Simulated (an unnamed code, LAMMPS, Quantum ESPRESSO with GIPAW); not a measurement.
# Si6B8CaO25: from melt to NMR spectrum, part 2 of 4

LAMMPS, the unnamed code and Quantum ESPRESSO with GIPAW; PBE.

So far: Melt and quench; Relaxation by DFT.

### Step 2. Relaxation by DFT (continued)

Level of this step: DFT, PBE, plane waves, PAW, scalar-relativistic, relaxation; PAW set soft_1 (unnamed code).

The steps of the relaxation (22 of 25):

```
step  energy less that of the first step (eV)  largest force component (eV/Å)  pressure (GPa)  volume (Å³)
   1                                   0.0000                          2.8102           -7.96       545.00
   2                                  -1.7436                          1.3401           -3.57       527.23
   3                                  -2.4574                          0.9802            1.20       509.90
   4                                  -2.6703                          0.7921            1.32       510.09
   6                                  -2.9395                          0.3896           -0.53       509.36
   7                                  -3.0403                          0.2835           -0.52       506.17
   8                                  -3.1046                          0.2520           -0.14       504.70
   9                                  -3.1869                          0.4605           -0.37       506.25
  10                                  -3.2491                          0.2535            0.16       502.39
  11                                  -3.2876                          0.1556            0.24       500.13
  12                                  -3.3033                          0.2914           -0.19       499.07
  14                                  -3.3238                          0.2150            0.31       499.19
  15                                  -3.3266                          0.2363            0.32       498.07
  16                                  -3.3304                          0.0927            0.01       498.77
  17                                  -3.3307                          0.1118           -0.08       499.06
  18                                  -3.3324                          0.0293           -0.01       498.80
 19*                                  -3.3601                          0.0278            0.01       498.80
  20                                  -3.3690                          0.0523           -0.02       499.09
  22                                  -3.3737                          0.0422           -0.03       499.68
  23                                  -3.3743                          0.0412           -0.01       499.70
  24                                  -3.3750                          0.0225            0.01       499.65
 25*                                  -3.3803                          0.0224            0.03       499.65
```

Relaxation steps marked * repeat the geometry before them on a plane-wave basis chosen anew for their cell, so energy and pressure can jump there. Other such steps can lie between the rows shown.

| cell as run | before | after | change |
| --- | --- | --- | --- |
| a (Å) | 8.168 | 7.935 | -2.9 % |
| b (Å) | 8.168 | 7.325 | -10.3 % |
| c (Å) | 8.168 | 8.657 | +6.0 % |
| α (°) | 90.00 | 89.13 | -1.0 % |
| β (°) | 90.00 | 96.29 | +7.0 % |
| γ (°) | 90.00 | 87.85 | -2.4 % |
| volume (Å³/atom) | 13.62 | 12.49 | -8.3 % |

The atoms that moved most (Å, as changes of fractional coordinates times the final cell):

| atom | dx | dy | dz | length |
| --- | --- | --- | --- | --- |
| Ca15 | -0.652 | 0.149 | -0.272 | 0.722 |
| O18 | -0.584 | 0.075 | -0.022 | 0.589 |
| O34 | 0.479 | -0.211 | -0.034 | 0.525 |
| O32 | -0.368 | 0.338 | 0.003 | 0.499 |
| O38 | 0.389 | 0.157 | -0.261 | 0.495 |
| O36 | -0.314 | -0.356 | 0.133 | 0.493 |
| O33 | 0.434 | -0.137 | 0.041 | 0.457 |
| O27 | -0.122 | -0.292 | 0.264 | 0.412 |

Final coordinates:

```xyz
40
Lattice="7.9203 0.1447 -0.4550 0.1447 7.3230 0.0646 -0.4550 0.0646 8.6445" Properties=species:S:1:pos:R:3 pbc="T T T"
Si    2.5677    1.1447    0.8425
Si    6.0943    5.7188    4.5871
Si    5.5690    7.3373    0.6572
Si    0.6961    2.6608    7.0006
Si    4.7327    4.3613    0.5971
Si    3.4038    6.8230    5.2884
B     6.9810    0.5932    2.9174
B     1.0422    0.9503    4.6164
B     4.2413    2.1802    5.3386
B     3.7731    2.7304    2.7486
B     2.4145    4.8381    7.1751
B     1.0746    6.1167    0.9421
B     6.8737    6.5080    7.2955
B     5.7598    3.2527    7.1293
Ca   -0.3945    3.5197    2.6043
O     0.1379    1.3164    3.5882
O     4.0899    0.8929    0.3051
O     0.6063    5.2115    1.7745
O     4.0158    2.6896    4.0878
O     4.4521    5.9590    4.4025
O     6.0183    3.7191   -0.2321
O     2.6830    2.0855    2.2056
O     6.4232    5.8459    6.1944
O     1.4429    4.0635    6.5925
O     4.0013    0.8863    5.6988
O     5.2019    5.8224    1.1400
O     1.0484    1.6381    5.7856
O     1.2508    2.0390    8.3940
O     5.9932    7.3608    7.9561
O     6.8204    7.0773    3.9768
O     2.0164    7.0833    1.3222
O     4.6738    3.0521    6.3246
O     2.9517    5.9518    6.5921
O     4.6438    3.4424    1.9428
O     6.6553    4.4052    3.9332
O     2.8950    4.4513    8.4191
O     6.2743    0.8063    1.7583
O     0.2248    6.2211    8.2163
O     1.9183   -0.0651    4.3730
O     7.0148    2.9313    6.7190
```

### Step 3. Field gradients

Nuclei with spin above ½ feel the field gradient, which sets the width and offset of their lines. It is a ground-state property, so one SCF run gives it.

This step: DFT, PBE, plane waves, PAW, scalar-relativistic, field gradients; PAW set soft_1, on the relaxed atoms.

Contents of input.yaml:

```yaml
crystal:
  lattice:
    - [7.92029927, 0.14469365, -0.45498954]
    - [0.14469365, 7.32304541, 0.06455351]
    - [-0.45498954, 0.06455351, 8.64446228]
  atoms:
    - { symbol: Si, position: [0.32800265, 0.14882894, 0.11361311] }
    - { symbol: Si, position: [0.78809964, 0.76037143, 0.56644249] }
[... 32 atom lines left out ...]
    - { symbol: O, position: [0.85816514, 0.5802324, 0.49583635] }
    - { symbol: O, position: [0.41166353, 0.5909811, 0.99117903] }
    - { symbol: O, position: [0.80457728, 0.0920407, 0.24506188] }
    - { symbol: O, position: [0.06747837, 0.83983752, 0.94775328] }
    - { symbol: O, position: [0.27243408, -0.01885724, 0.52035783] }
    - { symbol: O, position: [0.92612218, 0.37472408, 0.82320801] }
  symmetry: { detect: false }
kpoints:
  mp_grid: { grid: [2, 2, 2] }
scf:
  occupations: { method: fixed }
hamiltonian:
  xc: pbe
  pseudopotentials: { kind: paw, frozen_core: stored, paw: { folder: soft_1 } }
output:
  forces: true
  stress: true
  efg: { quadrupole_moments_barn: { B: 0.04059, Ca: -0.0408, O: -0.02558 } }
  write_density: true
  write_potential: true
  elf: true
  volumetric_format: npy
```

Run with:

```bash
$ dft run input.yaml --threads 4 --pin off --max-ram 14336MiB --backend cpu --events-out ev --progress --plain --runs-dir out
```

Numbers of over 12 decimals in the logs are rounded to 6 here.

The log of the run:

```text
[... set-up, SCF cycles and energies left out ...]
--- PAW observables at the nuclei: V_zz in 10²¹ V/m², potentials from the cell's mean, atoms counted from 1 ---
  atom   1  Si V_zz =    -1.685862   η = 0.8609   by run symmetry: not_imposed
            electrostatic potential = -1353.440055 V   contact ρ = none
  atom   2  Si V_zz =    -4.738641   η = 0.1732   by run symmetry: not_imposed
            electrostatic potential = -1354.393993 V   contact ρ = none
  atom   3  Si V_zz =    -1.407520   η = 0.2472   by run symmetry: not_imposed
            electrostatic potential = -1353.265722 V   contact ρ = none
  atom   4  Si V_zz =    -1.013987   η = 0.4590   by run symmetry: not_imposed
            electrostatic potential = -1353.006206 V   contact ρ = none
  atom   5  Si V_zz =    +1.031747   η = 0.8143   by run symmetry: not_imposed
            electrostatic potential = -1353.088783 V   contact ρ = none
  atom   6  Si V_zz =    +2.703965   η = 0.6585   by run symmetry: not_imposed
            electrostatic potential = -1353.424073 V   contact ρ = none
  atom   7  B  V_zz =    +2.288807   η = 0.1305   by run symmetry: not_imposed   C_q = +2.2464 MHz
            electrostatic potential = -318.703818 V   contact ρ = none
  atom   8  B  V_zz =    +2.573245   η = 0.2021   by run symmetry: not_imposed   C_q = +2.5255 MHz
            electrostatic potential = -318.468768 V   contact ρ = none
  atom   9  B  V_zz =    +2.357193   η = 0.1495   by run symmetry: not_imposed   C_q = +2.3135 MHz
            electrostatic potential = -318.394559 V   contact ρ = none
  atom  10  B  V_zz =    +2.460158   η = 0.0583   by run symmetry: not_imposed   C_q = +2.4146 MHz
            electrostatic potential = -318.299359 V   contact ρ = none
  atom  11  B  V_zz =    +2.386684   η = 0.1661   by run symmetry: not_imposed   C_q = +2.3424 MHz
            electrostatic potential = -318.489562 V   contact ρ = none
  atom  12  B  V_zz =    +2.346861   η = 0.6839   by run symmetry: not_imposed   C_q = +2.3034 MHz
            electrostatic potential = -320.113673 V   contact ρ = none
  atom  13  B  V_zz =    +2.485336   η = 0.2683   by run symmetry: not_imposed   C_q = +2.4393 MHz
            electrostatic potential = -319.144775 V   contact ρ = none
  atom  14  B  V_zz =    +2.259417   η = 0.0940   by run symmetry: not_imposed   C_q = +2.2175 MHz
            electrostatic potential = -318.316110 V   contact ρ = none
  atom  15  Ca V_zz =    +6.240048   η = 0.8399   by run symmetry: not_imposed   C_q = -6.1561 MHz
            electrostatic potential = -2211.238718 V   contact ρ = none
  atom  16  O  V_zz =    +9.011768   η = 0.8103   by run symmetry: not_imposed   C_q = -5.5740 MHz
            electrostatic potential = -617.529604 V   contact ρ = none
  atom  17  O  V_zz =    +9.864038   η = 0.2559   by run symmetry: not_imposed   C_q = -6.1011 MHz
            electrostatic potential = -617.950386 V   contact ρ = none
  atom  18  O  V_zz =    -7.367604   η = 0.2779   by run symmetry: not_imposed   C_q = +4.5570 MHz
            electrostatic potential = -620.152616 V   contact ρ = none
  atom  19  O  V_zz =   +12.335281   η = 0.8041   by run symmetry: not_imposed   C_q = -7.6296 MHz
            electrostatic potential = -617.675341 V   contact ρ = none
  atom  20  O  V_zz =    +9.504188   η = 0.3409   by run symmetry: not_imposed   C_q = -5.8785 MHz
            electrostatic potential = -618.447420 V   contact ρ = none
  atom  21  O  V_zz =    +9.789813   η = 0.3009   by run symmetry: not_imposed   C_q = -6.0552 MHz
            electrostatic potential = -617.428930 V   contact ρ = none
  atom  22  O  V_zz =    +9.853618   η = 0.7445   by run symmetry: not_imposed   C_q = -6.0947 MHz
            electrostatic potential = -617.827310 V   contact ρ = none
  atom  23  O  V_zz =   +11.079706   η = 0.7090   by run symmetry: not_imposed   C_q = -6.8530 MHz
            electrostatic potential = -618.451247 V   contact ρ = none
  atom  24  O  V_zz =   +10.299033   η = 0.1860   by run symmetry: not_imposed   C_q = -6.3702 MHz
            electrostatic potential = -617.946167 V   contact ρ = none
  atom  25  O  V_zz =   +10.793279   η = 0.4008   by run symmetry: not_imposed   C_q = -6.6759 MHz
[...]
atom  26  O  V_zz =    +9.835491   η = 0.2199   by run symmetry: not_imposed   C_q = -6.0835 MHz
[...]
atom  27  O  V_zz =   +11.349741   η = 0.5013   by run symmetry: not_imposed   C_q = -7.0201 MHz
[...]
atom  28  O  V_zz =   +10.871908   η = 0.1470   by run symmetry: not_imposed   C_q = -6.7245 MHz
[...]
atom  29  O  V_zz =   +10.457884   η = 0.6999   by run symmetry: not_imposed   C_q = -6.4684 MHz
[...]
atom  30  O  V_zz =   +10.076760   η = 0.4567   by run symmetry: not_imposed   C_q = -6.2327 MHz
[...]
atom  31  O  V_zz =   +10.593724   η = 0.3511   by run symmetry: not_imposed   C_q = -6.5524 MHz
[...]
atom  32  O  V_zz =   +11.256768   η = 0.3840   by run symmetry: not_imposed   C_q = -6.9626 MHz
[...]
atom  33  O  V_zz =   +11.304849   η = 0.3620   by run symmetry: not_imposed   C_q = -6.9923 MHz
            electrostatic potential = -617.915242 V   contact ρ = none
  atom  34  O  V_zz =   +10.648640   η = 0.5549   by run symmetry: not_imposed   C_q = -6.5864 MHz
            electrostatic potential = -617.588515 V   contact ρ = none
  atom  35  O  V_zz =    +5.618685   η = 0.1734   by run symmetry: not_imposed   C_q = -3.4753 MHz
            electrostatic potential = -620.314461 V   contact ρ = none
  atom  36  O  V_zz =   +10.456489   η = 0.4463   by run symmetry: not_imposed   C_q = -6.4676 MHz
            electrostatic potential = -617.776067 V   contact ρ = none
  atom  37  O  V_zz =   +10.146501   η = 0.4353   by run symmetry: not_imposed   C_q = -6.2758 MHz
            electrostatic potential = -617.558983 V   contact ρ = none
  atom  38  O  V_zz =    +9.776776   η = 0.4372   by run symmetry: not_imposed   C_q = -6.0471 MHz
            electrostatic potential = -618.548159 V   contact ρ = none
  atom  39  O  V_zz =    +9.680218   η = 0.3396   by run symmetry: not_imposed   C_q = -5.9874 MHz
            electrostatic potential = -618.007801 V   contact ρ = none
  atom  40  O  V_zz =   +12.024024   η = 0.4162   by run symmetry: not_imposed   C_q = -7.4371 MHz
            electrostatic potential = -617.842952 V   contact ρ = none
--- Band table (eV; the first three rows and the last of 8) ---
[...]
```

Elapsed: 18 s, on 4 threads of Arm Neoverse V2, shared host; peak memory 1.8 GiB; 72 s of CPU time.

The largest coupling is 7.6 MHz, on O19 (bridging B-O-B).

### Step 4. The SCF step for GIPAW

gipaw.x reads the ground state of pw.x, so the SCF is repeated there with files that carry the core reconstruction and a tight threshold. One k-point at (¼, ¼, ¼) stands for the zone, which converges faster than Γ at the same cost.

A patched development version of Quantum ESPRESSO. The PAW files were made with ld1.x from the pslibrary 1.0.0 recipes, with GIPAW reconstruction switched on.

Contents of scf.in:

```
&control
  calculation = 'scf'
  prefix = 'x'
  outdir = './tmp/'
  pseudo_dir = './'
/
&system
  ibrav = 0
  nat = 40
  ntyp = 4
  ecutwfc = 50
  ecutrho = 330
  nbnd = 104
  nosym = .true.
/
&electrons
  conv_thr = 1.0d-09
  mixing_beta = 0.7
  electron_maxstep = 100
/
ATOMIC_SPECIES
  Si 28.085 Si.pbe-n-kjpaw_psl.1.0.0-gipaw.UPF
  B 10.810 B.pbe-n-kjpaw_psl.1.0.0-gipaw.UPF
  Ca 40.078 Ca.pbe-spn-kjpaw_psl.1.0.0-gipaw.UPF
  O 15.999 O.pbe-n-kjpaw_psl.1.0.0-gipaw.UPF
CELL_PARAMETERS angstrom
  7.92029927 0.14469365 -0.45498954
  0.14469365 7.32304541 0.06455351
  -0.45498954 0.06455351 8.64446228
ATOMIC_POSITIONS crystal
  Si 0.32800265 0.14882894 0.11361311
  Si 0.78809964 0.76037143 0.56644249
  Si 0.69111959 0.98737175 0.10502343
  Si 0.12818407 0.35363713 0.81394343
  Si 0.59239708 0.58300178 0.09590317
  Si 0.44910222 0.91730035 0.62856095
  B 0.90240432 0.05977767 0.38453810
  B 0.16047229 0.12182037 0.54156932
  B 0.56743517 0.28081711 0.64534873
  B 0.48939867 0.36017170 0.34102837
  B 0.34147996 0.64649277 0.84316278
  B 0.12676959 0.83179596 0.10944729
  B 0.90293884 0.86306492 0.88503286
  B 0.76904085 0.42137421 0.86205746
  Ca -0.04158467 0.47885047 0.29549866
  O 0.03808886 0.17534669 0.41578125
  O 0.51789729 0.11114733 0.06171774
  O 0.07532739 0.70836487 0.20395410
  O 0.52919760 0.35242519 0.49809748
  O 0.57820006 0.79760676 0.53376607
  O 0.75137151 0.49293819 0.00901262
  O 0.34931214 0.27549261 0.27147910
  O 0.84018827 0.77502672 0.75500696
  O 0.21647339 0.54382678 0.76996423
  O 0.54275444 0.10425012 0.68702631
  O 0.65172553 0.78078260 0.16034605
  O 0.16731845 0.21442112 0.67648870
  O 0.20936653 0.26566125 0.98005884
  O 0.79361357 0.98105707 0.95481210
  O 0.87253186 0.94480112 0.49891349
  O 0.24615162 0.96100096 0.15872725
  O 0.62658751 0.39768491 0.76164684
  O 0.40277672 0.79793601 0.77782175
  O 0.59249343 0.45615158 0.25252162
  O 0.85816514 0.58023240 0.49583635
  O 0.41166353 0.59098110 0.99117903
  O 0.80457728 0.09204070 0.24506188
  O 0.06747837 0.83983752 0.94775328
  O 0.27243408 -0.01885724 0.52035783
  O 0.92612218 0.37472408 0.82320801
K_POINTS crystal
  1
  0.25 0.25 0.25 1
```

Run with:

```bash
$ mpirun -np 4 pw.x -in scf.in > scf.out
```

The log of the run:

```text
bravais-lattice index     =            0
     lattice parameter (alat)  =      14.9944  a.u.
     unit-cell volume          =    3371.7816 (a.u.)^3
     number of atoms/cell      =           40
     number of atomic types    =            4
     number of electrons       =       208.00
     number of Kohn-Sham states=          104
     kinetic-energy cutoff     =      50.0000  Ry
     charge density cutoff     =     330.0000  Ry
     scf convergence threshold =      1.0E-09
     mixing beta               =       0.7000
     number of iterations used =            8  plain     mixing
     Exchange-correlation= SLA-PW-PBX-PBC
                           (   1   4   3   4   0   0   0)
[...]
Si                4.00    28.08500     Si( 1.00)
     B                 3.00    10.81000     B ( 1.00)
     Ca               10.00    40.07800     Ca( 1.00)
     O                 6.00    15.99900     O ( 1.00)

     No symmetry found
[...]
number of k points=     1
[...]
Dense  grid:   341311 G-vectors     FFT dimensions: (  90,  81,  96)

     Smooth grid:   161051 G-vectors     FFT dimensions: (  72,  64,  75)

     Check: negative core charge=   -0.000004

     Initial potential from superposition of free atoms

     starting charge     207.9895, renormalised to     208.0000
     Starting wfcs are  164 randomized atomic wfcs

     Self-consistent Calculation

     iteration #  1     ecut=    50.00 Ry     beta= 0.70
     Davidson diagonalization with overlap
     ethr =  1.00E-02,  avg # of iterations =  2.0

     negative rho (up, down):  3.428E-05 0.000E+00

     total energy              =   -1544.14517395 Ry
     estimated scf accuracy    <      10.65014983 Ry

     iteration #  2     ecut=    50.00 Ry     beta= 0.70
     Davidson diagonalization with overlap
     ethr =  5.12E-03,  avg # of iterations =  6.0

     negative rho (up, down):  1.239E-03 0.000E+00

     total energy              =   -1549.72693909 Ry
     estimated scf accuracy    <       3.27934751 Ry

     iteration #  3     ecut=    50.00 Ry     beta= 0.70
     Davidson diagonalization with overlap
     ethr =  1.58E-03,  avg # of iterations =  6.0

     negative rho (up, down):  5.392E-04 0.000E+00

     total energy              =   -1550.83703662 Ry
     estimated scf accuracy    <       1.50393604 Ry

     iteration #  4     ecut=    50.00 Ry     beta= 0.70
     Davidson diagonalization with overlap
     ethr =  7.23E-04,  avg # of iterations =  4.0

     negative rho (up, down):  7.095E-05 0.000E+00

     total energy              =   -1550.76550436 Ry
     estimated scf accuracy    <       0.67412328 Ry

     iteration #  5     ecut=    50.00 Ry     beta= 0.70
     Davidson diagonalization with overlap
     ethr =  3.24E-04,  avg # of iterations =  4.0

     total energy              =   -1550.85675563 Ry
     estimated scf accuracy    <       0.11155509 Ry

     iteration #  6     ecut=    50.00 Ry     beta= 0.70
     Davidson diagonalization with overlap
     ethr =  5.36E-05,  avg # of iterations =  9.0

     negative rho (up, down):  2.286E-04 0.000E+00

     total energy              =   -1550.95623066 Ry
     estimated scf accuracy    <       0.29945527 Ry

[...]
negative rho (up, down):  6.215E-04 0.000E+00

[...]
total energy              =   -1551.00010993 Ry
[...]
iteration # 24     ecut=    50.00 Ry     beta= 0.70
     Davidson diagonalization with overlap
     ethr =  6.84E-12,  avg # of iterations =  8.0

     negative rho (up, down):  3.218E-04 0.000E+00

     total energy              =   -1551.00010994 Ry
     estimated scf accuracy    <          7.5E-09 Ry

     iteration # 25     ecut=    50.00 Ry     beta= 0.70
     Davidson diagonalization with overlap
     ethr =  3.62E-12,  avg # of iterations =  4.0

     negative rho (up, down):  3.218E-04 0.000E+00

     total energy              =   -1551.00010994 Ry
     estimated scf accuracy    <          3.4E-09 Ry

     iteration # 26     ecut=    50.00 Ry     beta= 0.70
     Davidson diagonalization with overlap
     ethr =  1.61E-12,  avg # of iterations =  6.0

     negative rho (up, down):  3.217E-04 0.000E+00

     End of self-consistent calculation
     [one-electron energies left out]

!    total energy              =   -1551.00010994 Ry
     total all-electron energy =     -9005.433250 Ry
     estimated scf accuracy    <          6.6E-10 Ry

     The total energy is the sum of the following terms:
     one-electron contribution =    -531.09068063 Ry
     hartree contribution      =     373.99528135 Ry
     xc contribution           =    -262.65655323 Ry
     ewald contribution        =    -576.83473837 Ry
     one-center paw contrib.   =    -554.41341905 Ry

     convergence has been achieved in  26 iterations
[...]
JOB DONE.
```

(Continued in part 3 of 4.)

[Banner, clock, file and message-heading lines were taken out of the pw.x and gipaw.x logs.]

[Logs are printed without paths, hosts, clocks, repeated set-up lines and the standing remarks that a program may print on its own settings, such as how far it seeks lower states.]

[Hosts, paths, dates, database ids (printed as entryN), source tags and the programs' standing remarks are cut or masked in the printed files.]

[Where a shifted k mesh is named, it is that of the shielding runs; field gradients and relaxations by the unnamed code can have run on the unshifted mesh.]

[This study's Quantum ESPRESSO runs used a patched development version (8.0dev).]
